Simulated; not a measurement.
# K on W(100): change of the work function, part 2 of 6

How does K on the hollow site change the work function of W(100) as the layer fills?

Plane-wave DFT, PBE, built-in PAW (the session's first sound run).

So far, work function, upper face (eV): step 2 (the clean slab) 4.14.

## Step 3: The covered slab, coverage 0.25 ML

System of this step: KW20 (K/W(100)). The cell holds 21 atoms: 20 W and 1 K. Cell: a = 6.320 Å, b = 6.320 Å, c = 27.340 Å, α = 90.0°, β = 90.0°, γ = 90.0°. Vacuum lies along c.

The clean slab as it ended is repeated in the plane and the adsorbate is set on one face; the cell's size fixes the coverage, and the k-mesh shrinks with it to keep the sampling density about even. Adsorbate and upper layers relax, since the dipole depends on the height.

Input file input.yaml:

```yaml
crystal:
  lattice:
    - [6.32, 0.0, 0.0]
    - [0.0, 6.32, 0.0]
    - [0.0, 0.0, 27.3396093289]
  atoms:
    - { symbol: W, position: [0.0, 0.0, 0.3291927069] }
    - { symbol: W, position: [0.25, 0.25, 0.3869843154] }
    - { symbol: W, position: [0.0, 0.0, 0.444663978] }
    - { symbol: W, position: [0.25, 0.25, 0.5047698139] }
    - { symbol: W, position: [0.0, 0.0, 0.5569168345] }
    - { symbol: W, position: [0.0, 0.5, 0.3291927069] }
    - { symbol: W, position: [0.25, 0.75, 0.3869843154] }
    - { symbol: W, position: [0.0, 0.5, 0.444663978] }
    - { symbol: W, position: [0.25, 0.75, 0.5047698139] }
    - { symbol: W, position: [0.0, 0.5, 0.5569168345] }
    - { symbol: W, position: [0.5, 0.0, 0.3291927069] }
    - { symbol: W, position: [0.75, 0.25, 0.3869843154] }
    - { symbol: W, position: [0.5, 0.0, 0.444663978] }
    - { symbol: W, position: [0.75, 0.25, 0.5047698139] }
    - { symbol: W, position: [0.5, 0.0, 0.5569168345] }
    - { symbol: W, position: [0.5, 0.5, 0.3291927069] }
    - { symbol: W, position: [0.75, 0.75, 0.3869843154] }
    - { symbol: W, position: [0.5, 0.5, 0.444663978] }
    - { symbol: W, position: [0.75, 0.75, 0.5047698139] }
    - { symbol: W, position: [0.5, 0.5, 0.5569168345] }
    - { symbol: K, position: [0.25, 0.25, 0.6708072931] }
kpoints:
  mp_grid: { grid: [5, 5, 1] }
hamiltonian:
  xc: pbe
scf:
  occupations: { method: fermi_dirac, width: 0.1 }
  convergence: { dr2_threshold: 1.0e-08 }
efield:
  axis: 3
  dipole_correction: true
  ramp_position: 0.97
  ramp_width: 0.06
relax:
  f_tol: 0.02
  max_steps: 60
  constraints: [{ sites: [0, 1, 5, 6, 10, 11, 15, 16] }]
output:
  bader: true
  dos: { projected: true, e_range: [-8, 4] }
  write_potential: true
  write_density: true
  volumetric_format: npy
  elf: true
```

On the command line:

```console
> dft run input.yaml --threads 4 --pin off --max-ram 12288MiB --backend cpu --events-out ev --progress --plain --runs-dir out
```

Numbers of over 12 decimals in the logs are rounded to 6 here.

Log:

```text
[...]
Crystal: 21 atoms, lattice volume = 1092.010 Å³
Basis set: ecut = 420 eV, 21399 PW (Γ), exchange–correlation on 90×90×384 points (8 copies of the dense FFT grid, shifted against one another)
Bands: 174, of which v1, the nominal top of the filled ones, is band 145 counted from 1 (144 counted from 0)
Symmetry: 8 space group operations
[...]
k-points: 6 of 25
[...]
SCF iter   1: F=—  HF=-209215.579342 eV  |F-HF|=—  |Δ(HF+E_count)|=         —  Δρ=1.12e-2  dr2=5.38e1  ethr=1.77e-3  p=0.977 e·Å  D=1.62e-1 V/Å  ΔV_dip=-4.43 eV  dr2_dipole=3.92e1  V_vac-E_F(+/−)=0.17/4.59 eV  ⟨swp⟩=12.2  Hψ=5438  notcnv=0
[...]
SCF iter  11: F=-209214.727009 eV  HF=-209214.727009 eV  |F-HF|=6.64e-9  |Δ(HF+E_count)|=   1.91e-8  Δρ=3.73e-7  dr2=7.30e-9  ethr=3.46e-12  p=0.592 e·Å  D=9.82e-2 V/Å  ΔV_dip=-2.68 eV  dr2_dipole=2.45e-9  V_vac-E_F(+/−)=1.56/4.24 eV  ⟨swp⟩=14.3  Hψ=7928  notcnv=0
SCF 1 converged in 11 iterations: F = -209214.727009 eV  dr2 = 7.30e-9
[...]
relax step   1: F+E_penalty+E_count = -209214.72700903 eV  Δ(F+E_penalty+E_count) = +0.000e0 eV  max|allowed force component| = 2.833e-1 eV/Å  Δτ_max = 0.0000 Å  (11 SCF iters, accepted)
[...]
iter 1 solved again at ethr=4.69e-5 eV; its pass at ethr=3.10e-3 eV (dr2=1.36e-1 eV) is discarded
[...]
SCF iter   9: F=-209214.746129 eV  HF=-209214.746129 eV  |F-HF|=3.20e-10  |Δ(HF+E_count)|=   7.33e-9  Δρ=2.92e-7  dr2=2.13e-9  ethr=3.46e-12  p=0.585 e·Å  D=9.69e-2 V/Å  ΔV_dip=-2.65 eV  dr2_dipole=5.77e-11  V_vac-E_F(+/−)=1.59/4.24 eV  ⟨swp⟩=12.0  Hψ=8110  notcnv=0
SCF 2 converged in 9 iterations: F = -209214.746129 eV  dr2 = 2.13e-9
relax step   2: F+E_penalty+E_count = -209214.74612854 eV  Δ(F+E_penalty+E_count) = -1.912e-2 eV  max|allowed force component| = 2.366e-1 eV/Å  Δτ_max = 0.0411 Å  (9 SCF iters, accepted)
SCF iter   1: F=—  HF=-209214.784879 eV  |F-HF|=—  |Δ(HF+E_count)|=         —  Δρ=1.62e-3  dr2=3.93e-2  ethr=1.10e-3  p=0.585 e·Å  D=9.69e-2 V/Å  ΔV_dip=-2.65 eV  dr2_dipole=7.28e-5  V_vac-E_F(+/−)=1.60/4.25 eV  ⟨swp⟩=3.8  Hψ=1919  notcnv=0
[...]
SCF iter   9: F=-209214.781546 eV  HF=-209214.781546 eV  |F-HF|=6.69e-10  |Δ(HF+E_count)|=   4.98e-9  Δρ=2.74e-7  dr2=2.36e-9  ethr=3.46e-12  p=0.570 e·Å  D=9.44e-2 V/Å  ΔV_dip=-2.58 eV  dr2_dipole=5.55e-11  V_vac-E_F(+/−)=1.66/4.24 eV  ⟨swp⟩=12.2  Hψ=7886  notcnv=0
SCF 3 converged in 9 iterations: F = -209214.781546 eV  dr2 = 2.36e-9
relax step   3: F+E_penalty+E_count = -209214.78154633 eV  Δ(F+E_penalty+E_count) = -3.542e-2 eV  max|allowed force component| = 3.363e-1 eV/Å  Δτ_max = 0.1206 Å  (9 SCF iters, accepted)
[...]
relax step   4: F+E_penalty+E_count = -209214.84169123 eV  Δ(F+E_penalty+E_count) = -6.014e-2 eV  max|allowed force component| = 2.704e-1 eV/Å  Δτ_max = 0.1951 Å  (9 SCF iters, accepted)
[...]
relax step   5: F+E_penalty+E_count = -209214.82522102 eV  Δ(F+E_penalty+E_count) = +1.647e-2 eV  max|allowed force component| = 3.858e-1 eV/Å  Δτ_max = 0.1953 Å  (10 SCF iters, rejected (line search))
[...]
relax step   6: F+E_penalty+E_count = -209214.87077954 eV  Δ(F+E_penalty+E_count) = -2.909e-2 eV  max|allowed force component| = 4.142e-1 eV/Å  Δτ_max = 0.0849 Å  (10 SCF iters, accepted)
[...]
relax step   7: F+E_penalty+E_count = -209214.88409501 eV  Δ(F+E_penalty+E_count) = -1.332e-2 eV  max|allowed force component| = 1.427e-1 eV/Å  Δτ_max = 0.0845 Å  (9 SCF iters, accepted)
[...]
relax step   8: F+E_penalty+E_count = -209214.89054455 eV  Δ(F+E_penalty+E_count) = -6.450e-3 eV  max|allowed force component| = 2.123e-2 eV/Å  Δτ_max = 0.0194 Å  (8 SCF iters, accepted)
SCF iter   1: F=—  HF=-209214.890468 eV  |F-HF|=—  |Δ(HF+E_count)|=         —  Δρ=1.24e-4  dr2=7.12e-4  ethr=1.02e-6  p=0.529 e·Å  D=8.77e-2 V/Å  ΔV_dip=-2.40 eV  dr2_dipole=1.33e-4  V_vac-E_F(+/−)=1.84/4.24 eV  ⟨swp⟩=2.0  Hψ=1648  notcnv=0
[...]
SCF iter   7: F=-209214.890659 eV  HF=-209214.890659 eV  |F-HF|=9.60e-10  |Δ(HF+E_count)|=   1.08e-9  Δρ=2.59e-7  dr2=2.01e-9  ethr=3.46e-12  p=0.530 e·Å  D=8.78e-2 V/Å  ΔV_dip=-2.40 eV  dr2_dipole=8.83e-11  V_vac-E_F(+/−)=1.83/4.24 eV  ⟨swp⟩=10.8  Hψ=7251  notcnv=0
SCF 9 converged in 7 iterations: F = -209214.890659 eV  dr2 = 2.01e-9
relax step   9: F+E_penalty+E_count = -209214.89065946 eV  Δ(F+E_penalty+E_count) = -1.149e-4 eV  max|allowed force component| = 4.736e-3 eV/Å  Δτ_max = 0.0041 Å  (7 SCF iters, accepted)
NSCF: frozen V_eff on 6 k-points
[...]
SCF converged after 7 iterations
Free energy (F): -209214.890659 eV
[...]
Internal energy: -209214.189442 eV  (E = F + TS)
E sigma→0 (E₀):  -209214.540051 eV
Entropy (-TS):   -0.701217 eV (-33.391 meV/atom)
Fermi energy:    4.684942 eV
Dipole field:    D = 0.087806 V/Å  (p = 0.529894 e·Å, saw-weighted, corrected)
Work function:   Φ+ = 1.8349 eV   Φ− = 4.2354 eV
[...]
--- Forces (eV/Å), atoms counted from 1 ---
  atom   1  W     -0.02469371    -0.02469371     1.31797760
  atom   2  W      0.00000000     0.00000000    -1.15274903
  atom   3  W      0.00036546     0.00036546    -0.00147272
  atom   4  W     -0.00000000     0.00000000     0.00054367
  atom   5  W      0.00077180     0.00077180     0.00259018
  atom   6  W     -0.02469371     0.02469371     1.31797760
  atom   7  W     -0.00000000     0.00000000    -1.33168624
  atom   8  W      0.00036546    -0.00036546    -0.00147272
  atom   9  W      0.00000000     0.00000000    -0.00158289
  atom  10  W      0.00077180    -0.00077180     0.00259018
  atom  11  W      0.02469371    -0.02469371     1.31797760
  atom  12  W     -0.00000000     0.00000000    -1.33168624
  atom  13  W     -0.00036546     0.00036546    -0.00147272
  atom  14  W      0.00000000     0.00000000    -0.00158289
  atom  15  W     -0.00077180     0.00077180     0.00259018
  atom  16  W      0.02469371     0.02469371     1.31797760
  atom  17  W     -0.00000000     0.00000000    -1.45283693
  atom  18  W     -0.00036546    -0.00036546    -0.00147272
  atom  19  W      0.00000000     0.00000000    -0.00473610
  atom  20  W     -0.00077180    -0.00077180     0.00259018
  atom  21  K      0.00000000     0.00000000    -0.00009033
  max |Σ_I F_I| component: 2.67e-5 eV/Å
--- Band table (eV; the first three rows and the last of 6) ---
  k-point 0: bands = [... 141 lower, 4.6712, 4.7197, 4.7197, 4.7869, 4.8539, 4.8539, 4.9629, 5.5632, ... 25 higher]
  k-point 1: bands = [... 141 lower, 4.4917, 4.6671, 4.7417, 4.8395, 4.8793, 5.0219, 5.2571, 5.3637, ... 25 higher]
  k-point 2: bands = [... 141 lower, 4.4041, 4.6907, 4.6962, 4.8075, 4.9283, 5.1087, 5.1543, 5.2215, ... 25 higher]
  k-point 5: bands = [... 141 lower, 4.3462, 4.4098, 4.4581, 4.4667, 4.5192, 4.5921, 4.7075, 4.7171, ... 25 higher]
--- Relaxed structure (9 steps of the walk, 8 accepted, 0 SCFs on fresh bases) ---
  F+E_penalty+E_count = -209214.89065946 eV   max|allowed force component| = 4.736e-3 eV/Å
  atoms:
    - { symbol: W, position: [0.0, 0.0, 0.329193] }
    - { symbol: W, position: [0.250000, 0.250000, 0.386984] }
    - { symbol: W, position: [0.00320005, 0.00320005, 0.445150] }
    - { symbol: W, position: [0.250000, 0.250000, 0.508815] }
    - { symbol: W, position: [-0.022828, -0.022828, 0.558408] }
    - { symbol: W, position: [0.0, 0.500000, 0.329193] }
    - { symbol: W, position: [0.250000, 0.750000, 0.386984] }
    - { symbol: W, position: [0.00320005, 0.496800, 0.445150] }
    - { symbol: W, position: [0.250000, 0.750000, 0.504337] }
    - { symbol: W, position: [-0.022828, 0.522828, 0.558408] }
    - { symbol: W, position: [0.500000, 0.0, 0.329193] }
    - { symbol: W, position: [0.750000, 0.250000, 0.386984] }
    - { symbol: W, position: [0.496800, 0.00320005, 0.445150] }
    - { symbol: W, position: [0.750000, 0.250000, 0.504337] }
    - { symbol: W, position: [0.522828, -0.022828, 0.558408] }
    - { symbol: W, position: [0.500000, 0.500000, 0.329193] }
    - { symbol: W, position: [0.750000, 0.750000, 0.386984] }
    - { symbol: W, position: [0.496800, 0.496800, 0.445150] }
    - { symbol: W, position: [0.750000, 0.750000, 0.500428] }
    - { symbol: W, position: [0.522828, 0.522828, 0.558408] }
    - { symbol: K, position: [0.250000, 0.250000, 0.658839] }
--- Bader charges: 21 sites ---
  site symbol  charge [e]  shift [e]
     0      W     -0.0870     0.0000
     1      W      0.0536     0.0000
     2      W      0.0625     0.0000
     3      W      0.0142     0.0000
     4      W     -0.2542     0.0000
     5      W     -0.0870     0.0000
     6      W      0.0635     0.0000
     7      W      0.0625     0.0000
     8      W      0.0390     0.0000
     9      W     -0.2542     0.0000
    10      W     -0.0870     0.0000
    11      W      0.0635     0.0000
    12      W      0.0624     0.0000
    13      W      0.0390     0.0000
    14      W     -0.2542     0.0000
    15      W     -0.0870     0.0000
    16      W      0.0671     0.0000
    17      W      0.0625     0.0000
    18      W      0.0869     0.0001
    19      W     -0.2542     0.0000
    20      K      0.6881     0.0000
  estimated error of the sums over rays = 6.3e-4 e
```

It took 5.9 min on 4 threads of Arm Neoverse V2, shared host; peak memory 4.1 GiB; 23 min of CPU time.

The steps of the relaxation:

```
step  energy less that of the first step (eV)  largest force component (eV/Å)
   1                                   0.0000                          0.2833
   2                                  -0.0191                          0.2366
   3                                  -0.0545                          0.3363
   4                                  -0.1147                          0.2704
   5                                  -0.0982                          0.3858
   6                                  -0.1438                          0.4142
   7                                  -0.1571                          0.1427
   8                                  -0.1635                          0.0212
   9                                  -0.1637                          0.0047
```

Relaxation step 5 was tried and not accepted.

The run keeps the 8 symmetry operations that it works with, so distortions that break them were not tested.

The atoms that moved most (Å):

```
atom      dx      dy      dz  length
 K21   0.000   0.000  -0.327   0.327
 W20   0.144   0.144   0.041   0.208
 W15   0.144  -0.144   0.041   0.208
 W10  -0.144   0.144   0.041   0.208
  W5  -0.144  -0.144   0.041   0.208
 W19   0.000   0.000  -0.119   0.119
  W4   0.000   0.000   0.111   0.111
  W3   0.020   0.020   0.013   0.032
```

Final coordinates:

```xyz
21
Lattice="6.3200 0.0000 0.0000 0.0000 6.3200 0.0000 0.0000 0.0000 27.3396" Properties=species:S:1:pos:R:3
W     0.0000    0.0000    9.0000
W     1.5800    1.5800   10.5800
W     0.0202    0.0202   12.1702
W     1.5800    1.5800   13.9108
W    -0.1443   -0.1443   15.2666
W     0.0000    3.1600    9.0000
W     1.5800    4.7400   10.5800
W     0.0202    3.1398   12.1702
W     1.5800    4.7400   13.7884
W    -0.1443    3.3043   15.2666
W     3.1600    0.0000    9.0000
W     4.7400    1.5800   10.5800
W     3.1398    0.0202   12.1702
W     4.7400    1.5800   13.7884
W     3.3043   -0.1443   15.2666
W     3.1600    3.1600    9.0000
W     4.7400    4.7400   10.5800
W     3.1398    3.1398   12.1702
W     4.7400    4.7400   13.6815
W     3.3043    3.3043   15.2666
K     1.5800    1.5800   18.0124
```

Numbers from this step:

```
energy at zero smearing        : -209214.5401 eV
work function, upper face      : 1.835 eV
work function, lower face      : 4.235 eV
dipole along the normal        : 0.5299 e·Å
step between the vacuum levels : -2.401 eV
```

Running mean over 1.58 Å of the planar mean; the ramp of the sawtooth is left out. Table of electron's electrostatic potential energy less the Fermi level by z:

```
z (Å)  electron's electrostatic potential energy less the Fermi level (eV)
  3.5                                                                 4.24
  4.0                                                                 4.23
  4.5                                                                 4.23
  5.0                                                                 4.23
  5.5                                                                 4.21
  6.0                                                                 4.14
  6.5                                                                 3.96
  7.0                                                                 3.40
  7.5                                                                 1.68
  8.0                                                                -2.56
  8.5                                                                -7.95
  9.0                                                                -11.3
  9.5                                                                -12.1
 10.0                                                                -12.3
 10.5                                                                -12.4
 11.0                                                                -12.5
 11.5                                                                -12.5
 12.0                                                                -12.5
 12.5                                                                -12.4
 13.0                                                                -12.2
 13.5                                                                -12.4
 14.0                                                                -13.0
 14.5                                                                -13.4
 15.0                                                                -12.7
 15.5                                                                -10.3
 16.0                                                                -5.54
 16.5                                                               -0.589
 17.0                                                                 1.41
 17.5                                                                 1.05
 18.0                                                                0.431
 18.5                                                                0.487
 19.0                                                                 1.08
 19.5                                                                 1.58
 20.0                                                                 1.74
 20.5                                                                 1.79
 21.0                                                                 1.82
 21.5                                                                 1.83
 22.0                                                                 1.83
 22.5                                                                 1.83
 23.0                                                                 1.83
 23.5                                                                 1.83
 24.0                                                                 1.83
```

The density of states has structure finer than the step of the table below, so its rows give means over 0.25 eV, whole bins alone (the curve runs from -8 to 1.98 eV). Peaks (eV: height): -3.040: 112, -2.950: 52.0, -2.860: 59.7, -2.500: 48.9, -0.270: 54.9, 1.080: 46.0, 1.320: 60.4.

Table of density of states by energy, zero at the Fermi level; means over each step:

energy (eV), density of states (states/eV a cell) and a bar:
```
    -7.75          2 #
    -7.50          1 
    -7.25          1 
    -7.00          2 #
    -6.75          5 ###
    -6.50          2 #
    -6.25          5 ####
    -6.00          5 ####
    -5.75          9 ######
    -5.50         10 ########
    -5.25         11 ########
    -5.00         17 #############
    -4.75         13 ##########
    -4.50         12 #########
    -4.25         22 #################
    -4.00         28 #####################
    -3.75         17 ############
    -3.50         11 ########
    -3.25         15 ############
    -3.00         39 ##############################
    -2.75         24 ##################
    -2.50         29 ######################
    -2.25         27 ####################
    -2.00         21 ################
    -1.75         25 ###################
    -1.50         23 #################
    -1.25         21 ################
    -1.00         15 ###########
    -0.75         15 ###########
    -0.50         29 ######################
    -0.25         23 #################
     0.00         25 ###################
     0.25         16 ############
     0.50         16 ############
     0.75         17 #############
     1.00         25 ###################
     1.25         28 #####################
     1.50         30 #######################
     1.75         27 #####################
```

Projected DOS per atom over height of the atomic layer and energy from the Fermi level. Layers: W4 W4 W4 W4 W4 K from below.

Values in states/eV, 22 rows by 6 columns, each cell a mean:
```
1.52 1.12 1.09 1.22 1.22 0.38
1.79 1.01 1.26 0.95 1.36 0.95
1.35 0.54 0.88 0.47 1.28 0.63
1.19 0.44 0.54 0.37 1.11 0.17
2.34 0.42 0.61 0.52 1.42 0.19
1.90 0.70 0.41 0.75 1.68 0.28
0.79 0.55 0.39 0.56 1.24 0.42
1.29 0.88 0.98 0.83 1.28 0.18
1.23 1.00 1.15 0.94 1.31 0.09
1.57 1.34 1.37 1.21 1.40 0.02
1.00 1.44 1.33 1.44 0.91 0.01
0.64 1.18 0.90 1.27 0.96 0.03
0.55 1.03 0.73 0.92 0.58 0.02
1.25 1.35 1.13 1.26 1.14 0.03
0.38 0.62 0.80 0.78 0.63 0.03
0.34 0.88 1.29 0.94 0.42 0.02
0.19 0.55 0.75 0.60 0.23 0.00
0.15 0.37 0.44 0.41 0.18 0.01
0.11 0.20 0.17 0.20 0.11 0.01
0.11 0.22 0.19 0.22 0.12 0.01
0.02 0.05 0.07 0.05 0.02 0.00
0.03 0.10 0.15 0.11 0.04 0.00
```
Columns: height of the atomic layer (Å) from 9 to 18.0 (not evenly spaced); rows upwards: energy from the Fermi level (eV) from -7.96 to 1.95.

Electrostatic potential energy in the ca plane at fractional y = 0.250, with atoms of W and K within 0.2 Å of it. With pseudopotentials it is smooth inside the atoms' cores, unlike the true potential.

Ten even steps from '0' (-58 eV) to '9' (9 eV), each cell a mean:
```
99999889999999899999999999999999999999999999
99987667899987668999999999999999999999999999
99863114899862125899999999999999999999999999
99850002699840003799999999999999999999999999
99850002699840003799999999999999999999999999
99873125899863125899999999999999999999999999
99987667999987668999999999999999999999999999
99999889999999899999999999999999999999999999
99999999999999999999999999999999999999999999
99998788999998888999999998889999999999999999
99975346899985336899999976568999999999999999
99851003799862002699999852237899999999999999
99840002699851001689999842126899999999999999
99851003799862002799999853237899999999999999
99975346899986346899999976568999999999999999
99998788999998888999999998889999999999999999
99999999999999999999999999999999999999999999
```
Columns run along c (16.0 Å, from fractional 0.32 to 0.90 of the cell; values clipped at the 3rd and 97th percentile), rows up along a (6.3 Å). Atoms in or near the plane, at fractional coordinates: W at (0.39, 0.25), W at (0.51, 0.25), W at (0.39, 0.75), W at (0.50, 0.75), K at (0.66, 0.25).

(Continued in part 3 of 6.)

[Logs are printed without paths, hosts, clocks, repeated set-up lines and the standing remarks that a program may print on its own settings, such as how far it seeks lower states.]

[Hosts, paths, dates, database ids (printed as entryN), source tags and the programs' standing remarks are cut or masked in the printed files.]

[Maps of the electrostatic potential energy from the program leave out the sawtooth potential of an applied field or a dipole correction, so their vacuum need not be flat; planar profiles and work functions include it.]

[The density of states shown here was stored with 400 of the rows of the run's finer table, so its peaks can read low, often by over a quarter, or be missed, and its means over a window can be off by a tenth or more.]
